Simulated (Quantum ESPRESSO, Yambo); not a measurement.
# OsBrCl (1T monolayer (Janus)): G0W0 with Yambo, start to end, part 3 of 3

Aim: the G0W0 gap of OsBrCl (1T monolayer (Janus)) on PBE with spin-orbit coupling, step by step.

Quantum ESPRESSO 7.5 and Yambo 5.3.0; PBE and many-body steps on it, plane waves. Known limits of the many-body steps: not at the basis limit; d states lean on the start.

So far. Step 3 (Bands along the symmetry lines): The gap is 1.212 eV, +0.007 eV from the run before at this level. Step 4 (Empty states on the mesh, 6×6×1 mesh, 238 bands): On this mesh the gap is 1.388 eV. The earlier step found 1.205 eV, so this mesh misses an edge.

## Step 6: Screening and self-energy, 6×6×1 mesh, 238 bands, screening to 108.8 eV

G0W0 replaces the xc potential by the self-energy, built once from these orbitals. Only a window of levels is corrected, while the sums run over the empty bands that the input names.

This step: G0W0 on PBE with spin-orbit coupling, plane waves, norm-conserving pseudopotentials.

Contents of gw3.in:

```
HF_and_locXC
gw0
dyson
ppa
em1d
rim_cut
rim_w
RandQpts= 3000000
RandGvec= 100 RL
CUTGeo= "slab z"
RandGvecW= 9 RL
EXXRLvcs= 76 Ry
VXCRLvcs= 304 Ry
Chimod= "HARTREE"
% BndsRnXp
 1 | 238 |
%
NGsBlkXp= 8 Ry
% LongDrXp
 1 | 1 | 0 |
%
% GbndRnge
 1 | 238 |
%
DysSolver= "n"
ExtendOut
PPAPntXp= 27.21138 eV
% QPkrange
 2 | 2 | 37 | 44 |
 1 | 1 | 37 | 44 |
%
```

Launch:

```sh
OMP_NUM_THREADS=1 mpirun -n 4 yambo -F gw3.in -J gw3 -C gw3 > gw3.log
```

Log:

```text
 Yambo, version 5.3.0

 [02] CORE Variables Setup
 =========================

  [... cell, symmetries and grids as in the set-up ...]

  [02.05] Energies & Occupations
  ==============================

  [X] === General ===
  [X] Electronic Temperature                        :  0.000000  0.000000 [eV K]
  [X] Bosonic    Temperature                        :  0.000000  0.000000 [eV K]
  [X] Finite Temperature mode                       : no
  [X] El. density                                   :  0.21917E+24 [cm-3]
  [X] Fermi Level                                   :  1.025787 [eV]

  [X] === Gaps and Widths ===
  [X] Conduction Band Min                           :  1.388308 [eV]
  [X] Valence Band Max                              :  0.000000 [eV]
  [X] Filled Bands                                  :   40
  [X] Empty Bands                                   :   41  238
  [X] Direct Gap                                    :  1.388308 [eV]
  [X] Direct Gap localized at k                     :  2
  [X] Indirect Gap                                  :  1.388308 [eV]
  [X] Indirect Gap between kpts                     :  2  2
  [X] Last valence band width                       :  0.403629 [eV]
  [X] 1st conduction band width                     :  0.738261 [eV]

 [03] Transferred momenta grid and indexing
 ==========================================

 IBZ Q-points                                      :   7
 BZ  Q-points                                      :   36

 K/Q-points units:
 rlu = crystal or reduced units; cc = cartesian coordinates; iku = interal k-units

 Q [1]          [rlu]:  0.000000  0.000000  0.000000
 Q [2]          [rlu]: -0.14803E-16  0.16667       0.0000
 Q [3]          [rlu]: -0.29605E-16  0.33333       0.0000
 Q [4]          [rlu]:  0.44408E-16 -0.50000       0.0000
 Q [5]          [rlu]:  0.166667  0.166667  0.000000
 Q [6]          [rlu]:  0.166667  0.333333  0.000000
 Q [7]          [rlu]:  0.333333  0.333333  0.000000

 [04] Coloumb potential Random Integration (RIM)
 ===============================================

 Performing RIM of v_slab

  [04.01] RIM initialization
  ==========================

  * Diagonal components only detected *

  8 x (sBL volume)        :  0.044755 [a.u.]
  sBZ random points       :  3000000
  Points outside the sBZ  :  24001124
  RL volume               :  0.201398 [a.u.]
  Integrated volume       :  0.201389 [a.u.]

  [04.02] RIM integrals
  =====================

  Gamma point sphere radius             :  0.040084 [a.u.]
  Points outside the sphere             :  2398760
  [Int_sBZ(q=0) 1/q^2]*(Vol_sBZ)^(-1/3) =:  7.508551
                                 should be <:  7.795600

  Summary of Coulomb integrals for non-metallic bands |Q|[au] RIM/Bare

  Q [1] 0.100000E-4 0.963178 * Q [2] 0.170713 1.006468
  Q [5] 0.295684 1.026850 * Q [3] 0.341426 1.024939
  Q [6] 0.451664 1.017901 * Q [4] 0.512139 1.014839
  Q [7] 0.591367 1.011252
  Non-periodic chartesian directions : none
  Optical renormalization            :  28.34589 [au]
  Polarizability dimension           : length

 [05] Coloumb potential CutOffslab
 =================================

 Cut directionsZ
 Slab Cutoff:Z
 Symmetry test passed : yes

 [06] Dipoles
 ============

  [06.01] Setup: observables and procedures
  =========================================

  [WARNING] [x,Vnl] slows the Dipoles computation. To neglect it rename the ns.kb_pp file

 [07] Dynamic Dielectric Matrix (PPA)
 ====================================

 [WR./gw3//ndb.pp]---------------------------------------------------------------
  Brillouin Zone Q/K grids (IBZ/BZ)                :    7   36    7   36
  RL vectors                                       :  16655 [WF]
  Coulomb cutoff potential                         : slab z
  Electronic Temperature                           :  0.000000 [K]
  Bosonic    Temperature                           :  0.000000 [K]
  PPA    diel. fun.  energies                      : Perdew, Burke & Ernzerhof(X)+Perdew, Burke & Ernzerhof(C)
  wavefunctions                                    : Perdew, Burke & Ernzerhof(X)+Perdew, Burke & Ernzerhof(C)
  Global Gauge                                     : length
  X matrix size                                    :   475
  X band range                                     :    1  238
  X e/h energy range                               : -1.000000 -1.000000 [eV]
  X Time ordering                                  : R
  X Hxc Kernel                                     : HARTREE
  X Drude frequency                                :  0.000000  0.000000
  X poles                                          :  100.0000 [o/o]
  RL vectors in the sum                            :  16655
  [r,Vnl] included                                 : yes
  Field direction                                  :  0.707107E-5  0.707107E-5   0.00000
  BZ energy Double Grid                            : no
  BZ energy DbGd points                            : 0
  BZ Q point size factor                           : -1.000000
  X Optical Averaged directions                    : none

 [08] Local Exchange-Correlation + Non-Local Fock
 ================================================

 [VXC] Plane waves :  110305
 [EXS] Plane waves :  13723

 QP @ state[ 1 ] K range:  1  2
 QP @ state[ 1 ] b range:   37   44

 [xc] Functional : Perdew, Burke & Ernzerhof(X)+Perdew, Burke & Ernzerhof(C)
 [xc] LIBXC used to calculate xc functional
  PP Number of Atomic Species                      :  3
  NLCC RL compoments                               :  110305
  PP Number of Atomic Species                      :  3
  NLCC RL compoments                               :  110305

 [xc] E_xc :  -24.97083 [Ha]
      E_xc :  -49.94165 [Ry]

  Local XC kind (lXC) : Perdew, Burke & Ernzerhof(X)+Perdew, Burke & Ernzerhof(C)
  Non-Local XC kind (nlXC) : Hartree-Fock

  Corrections @ K [1] :  [eV]
 <37|nlXC|37> = -20.66020  0.97620E-17 <37|lXC|37> = -17.49078 -0.14472E-16
 <38|nlXC|38> = -20.66020 -0.70515E-17 <38|lXC|38> = -17.49078  0.66705E-17
 <39|nlXC|39> = -19.72738 -0.14645E-16 <39|lXC|39> = -16.71871 -0.37763E-15
 <40|nlXC|40> = -19.72737 -0.69157E-17 <40|lXC|40> = -16.71870  0.37763E-15
 <41|nlXC|41> = -13.22765 -0.14567E-17 <41|lXC|41> = -17.91561 -0.38607E-17
 <42|nlXC|42> = -13.22767 -0.10933E-17 <42|lXC|42> = -17.91562 -0.45637E-17
 <43|nlXC|43> = -12.79451 -0.98225E-18 <43|lXC|43> = -17.81482 -0.73757E-17
 <44|nlXC|44> = -12.79451 -0.33921E-18 <44|lXC|44> = -17.81482  0.30978E-16

  Corrections @ K [2] :  [eV]
 <37|nlXC|37> = -21.24938  0.85804E-18 <37|lXC|37> = -17.77749  0.94408E-16
 <38|nlXC|38> = -21.27229  0.10088E-16 <38|lXC|38> = -17.78570 -0.94408E-16
 <39|nlXC|39> = -20.72791  0.42561E-17 <39|lXC|39> = -17.50062  0.000000
 <40|nlXC|40> = -20.66360  0.10480E-16 <40|lXC|40> = -17.49393  0.18882E-15
 <41|nlXC|41> = -11.59150  0.96677E-18 <41|lXC|41> = -16.28305  0.000000
 <42|nlXC|42> = -11.64434  0.60742E-18 <42|lXC|42> = -16.30779 -0.37763E-15
 <43|nlXC|43> = -12.60144  0.19671E-17 <43|lXC|43> = -17.61619  0.94408E-16
 <44|nlXC|44> = -12.59858  0.14200E-17 <44|lXC|44> = -17.62586  0.94408E-16

 [09] Dyson equation: Newton solver
 ==================================

  [09.01] RIM-W interpolation
  ===========================

  [WARNING] RIM-W works only for 2D semiconductors with slab cutoff
  Found compatible q grid: 2D
  q_min[ 1 ]:  0.16667      0.24263E-11   0.0000     [rlu]
   0.166667  0.083333  0.000000 [iku]
  q_min[ 2 ]:  0.14803E-16  0.16667       0.0000     [rlu]
   0.10269E-10  0.16667       0.0000     [iku]
  G-vectors :   9
  G-vectors loaded:   63
  Number of interpolated frequencies:  2

  Evaluating coefficients q = 0
  Evaluating coefficients q = 0

  [09.02] RIM-W integrals
  =======================

  8 x (sBL volume)        :  0.044755 [a.u.]
  sBZ random points       :  3000000
  Points outside the sBZ  :  24001124
  RL volume               :  0.201398 [a.u.]
  Integrated volume       :  0.201389 [a.u.]

  [09.03] RIM integrals
  =====================

  Comparison between head Wc = W - v averages: < Wc > [au] RIM-W/RIM

   < -Wc [Q = 1] > 0.286916E-1 0.280880E-4 * < -Wc [Q = 2] > 0.004914 0.004735
   < -Wc [Q = 3] > 0.895492E-3 0.877452E-3 * < -Wc [Q = 4] > 0.302568E-3 0.299064E-3
   < -Wc [Q = 5] > 0.001305 0.001273 * < -Wc [Q = 6] > 0.426358E-3 0.420869E-3
   < -Wc [Q = 7] > 0.203423E-3 0.201780E-3

  Comparison between head Wc = W - v averages: < Wc > [au] RIM-W/RIM

   < -Wc [G = 1,G`=0] > 0.286916E-1 0.280880E-4 * < -Wc [G = 2,G`=0] >-0.001968 0.000000
   < -Wc [G = 3,G`=0] >-0.001968 0.000000 * < -Wc [G = 4,G`=0] > 0.636464E-4  0.00000
   < -Wc [G = 5,G`=0] > 0.636681E-4  0.00000 * < -Wc [G = 6,G`=0] > 0.668317E-4  0.00000
   < -Wc [G = 7,G`=0] > 0.668128E-4  0.00000 * < -Wc [G = 8,G`=0] >-0.200999E-4  0.00000
   < -Wc [G = 9,G`=0] >-0.200992E-4  0.00000

 [10] G0W0 (W PPA)
 =================

 [  GW  ] Bands range     :    1  238
 [GW/PPA] G damping       :  0.100000 [eV]

 QP @ state[ 1 ] K range:  1  2
 QP @ state[ 1 ] b range:   37   44

  Sc/G bands                                       :    1  238
  Sc/G damping                                     :  0.100000 ev
  Sc bands terminator                              : no
  Sx RL components                                 :  13723

  QP @ state[ 1 ] K range                          :  1  2
  QP @ state[ 1 ] b range                          :   37   44
  GF energies kind                                 : Perdew, Burke & Ernzerhof(X)+Perdew, Burke & Ernzerhof(C)
  GF WF`s kind                                     : Perdew, Burke & Ernzerhof(X)+Perdew, Burke & Ernzerhof(C)
  Xs energies kind                                 : Perdew, Burke & Ernzerhof(X)+Perdew, Burke & Ernzerhof(C)
  Xs WF`s kind                                     : Perdew, Burke & Ernzerhof(X)+Perdew, Burke & Ernzerhof(C)

 [14] Game Over & Game summary
```

This step gave:

- G0W0 gap on the points computed: 2.799 eV
- starting gap on the mesh: 1.388 eV
- k of the valence top: 0, 0.1667, 0
- k of the conduction bottom: 0, 0.1667, 0
- least direct G0W0 gap on the computed points: 2.799 eV
- Z at the valence top: 0.7685
- Z at the conduction bottom: 0.7814

The gap on the mesh goes from 1.39 eV to 2.80 eV, a correction of +1.41 eV. The start differs from the 1.20 eV found before because the two sample other k points.

Limits: finite bands, cutoff and mesh; d states lean on the start. v1 is the top filled band, c1 the lowest empty one. Levels before and after the correction, in eV, zero at the valence-band top of each column:

|  | conduction bottom | valence top |
| --- | --- | --- |
| Kohn-Sham | 1.39 | 0.00 |
| G0W0 | 2.80 | 0.00 |

|  | level | energy (eV) |
| --- | --- | --- |
| Kohn-Sham | (0 0.167 0) v4 | -1.061 |
| Kohn-Sham | (0 0.167 0) v3 | -1.050 |
| Kohn-Sham | (0 0.167 0) v2 | -0.048 |
| Kohn-Sham | (0 0.167 0) v1 | 0.000 |
| Kohn-Sham | (0 0.167 0) c1 | 1.388 |
| Kohn-Sham | (0 0.167 0) c2 | 1.423 |
| Kohn-Sham | (0 0.167 0) c3 | 1.981 |
| Kohn-Sham | (0 0.167 0) c4 | 2.005 |
| G0W0 | (0 0.167 0) v4 | -0.982 |
| G0W0 | (0 0.167 0) v3 | -0.990 |
| G0W0 | (0 0.167 0) v2 | -0.016 |
| G0W0 | (0 0.167 0) v1 | 0.000 |
| G0W0 | (0 0.167 0) c1 | 2.799 |
| G0W0 | (0 0.167 0) c2 | 2.811 |
| G0W0 | (0 0.167 0) c3 | 3.461 |
| G0W0 | (0 0.167 0) c4 | 3.479 |

## Step 7: Where the time went

Times are wall times on the hardware named with each run, good to a factor of about two.

| step | time | memory (GiB) |
| --- | --- | --- |
| ground state | 1.8 min | 1.6 |
| bands along the symmetry lines | 72 s | 0.98 |
| empty states on the mesh | 3.6 min | 2.5 |

## Step 8: Summary of results

```yaml
pbe_gap: 1.20 eV, direct
g0w0_gap_on_the_mesh: 2.80 eV
g0w0_gap_over_the_zone_rigid_shift: 2.62 eV
gw_settings: 6×6×1 mesh, 238 bands, screening to 108.8 eV, Godby-Needs plasmon pole
known_limits: not at the basis limit; d states lean on the start
```

In words: G0W0 moves the gap on the mesh from 1.39 eV to 2.80 eV (+1.41 eV), with Z of 0.77 and 0.78 at the edges. The mesh misses the band edges by 0.18 eV in all; a rigid shift gives 2.62 eV for the zone. Only 2 of the mesh's irreducible points were corrected, so a valley elsewhere could overtake. The dearest step here is «screening and self-energy». Bands and cutoff are finite, so the gap is not at the basis limit. The miss can reach some tenths of an eV and take either sign; the mesh is an error of its own. In the G0W0 run levels were corrected at 2 k points alone, so a gap called «on the mesh» is the least over those, and an edge elsewhere would be missed. A denser mesh or path gives a starting gap of 1.20 eV: the GW mesh misses a band edge, so its gaps are not the fundamental one. With d states at the gap, one-shot GW leans hard on its start.

[Paths, hosts, dates, memory and timing lines, banners, echoed tables and standing remarks are left out of the program output.]

[Logs are printed without paths, hosts, clocks, repeated set-up lines and the standing remarks that a program may print on its own settings, such as how far it seeks lower states.]

[Runs of the session that timed out or met a known fault of the program may be left out.]

[Hosts, paths, dates, database ids (printed as entryN), source tags and the programs' standing remarks are cut or masked in the printed files.]
